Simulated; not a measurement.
Consider AlGaP2 (zincblende [001] superlattice).

The cell holds 24 atoms: 6 Ga, 12 P and 6 Al. Its edges and angles: a = 3.830 Å, b = 3.830 Å, c = 32.440 Å, α = 90.0°, β = 90.0°, γ = 90.0°. It derives from GaP. Regions: GaP, 12 atoms (6 Ga and 6 P); AlP, 12 atoms (6 Al and 6 P). The structure's axis is c.

```xyz
24
Lattice="3.8300 0.0000 0.0000 0.0000 3.8300 0.0000 0.0000 0.0000 32.4398" Properties=species:S:1:pos:R:3 pbc="T T T"
Ga    0.0000    0.0000    0.7278
P     1.9150    0.0000    2.0695
Ga    1.9150    1.9150    3.4102
P     0.0000    1.9150    4.7512
Ga    0.0000    0.0000    6.0923
P     1.9150    0.0000    7.4334
Ga    1.9150    1.9150    8.7745
P     0.0000    1.9150   10.1157
Ga    0.0000    0.0000   11.4567
P     1.9150    0.0000   12.7974
Ga    1.9150    1.9150   14.1391
P     0.0000    1.9150   15.4857
Al    0.0000    0.0000   16.8427
P     1.9150    0.0000   18.2040
Al    1.9150    1.9150   19.5663
P     0.0000    1.9150   20.9287
Al    0.0000    0.0000   22.2910
P     1.9150    0.0000   23.6533
Al    1.9150    1.9150   25.0156
P     0.0000    1.9150   26.3779
Al    0.0000    0.0000   27.7403
P     1.9150    0.0000   29.1026
Al    1.9150    1.9150   30.4639
P     0.0000    1.9150   31.8209
```

The structure was relaxed with LDA. The runs that relaxed it are not among those shown. PAW set soft_2, made with PBE.

Gaps computed with an electronic-structure code without a self-energy: LDA 1.15 eV.

Question: What gap should G0W0 on LDA give (4×4×1 mesh, 1420 empty bands, screening to 120 eV, default PAW files)?

About 1.81 eV: on its mesh the run moves the gap from 1.13 eV by +0.69 eV. Bands and cutoff are finite, so the gap is not at the basis limit. The miss can reach some tenths of an eV and take either sign; the mesh is an error of its own. The 4×4×1 mesh is coarse for this cell (its supercell is 15 Å along the shortest edge). The RPA ε∞ on it, from the LDA start, is 9.13 and 11.63; such meshes misread the long-range screening, most where the gap is narrow. The many-body steps are scalar-relativistic: spin-orbit coupling is not in them.

Run times and hardware (LDA, AlGaP2, 24 atoms, cutoff 420 eV), all on 1 × NVIDIA H100 80GB HBM3 (shared by up to 6 runs) with 3 threads of AMD EPYC 7R13 (Zen 3), shared host:

| run | k-mesh | empty bands | screening cutoff | frequencies | wall time |
| --- | --- | --- | --- | --- | --- |
| SCF and bands | 6×6×2 | – | – | – | 18 s |
| G0W0 | 4×4×1 | 1420 | 120 eV | contour deformation | 1.9 min |

[Paths, hosts, dates, memory and timing lines, banners, echoed tables and standing remarks are left out of the program output.]

[Logs are printed without paths, hosts, clocks, repeated set-up lines and the standing remarks that a program may print on its own settings, such as how far it seeks lower states.]

[Runs of the session that timed out or met a known fault of the program may be left out.]

[Cells called generated may have been cut or substituted from an entry of the Crystallography Open Database or the Materials Project.]

[Hosts, paths, dates, database ids (printed as entryN), source tags and the programs' standing remarks are cut or masked in the printed files.]
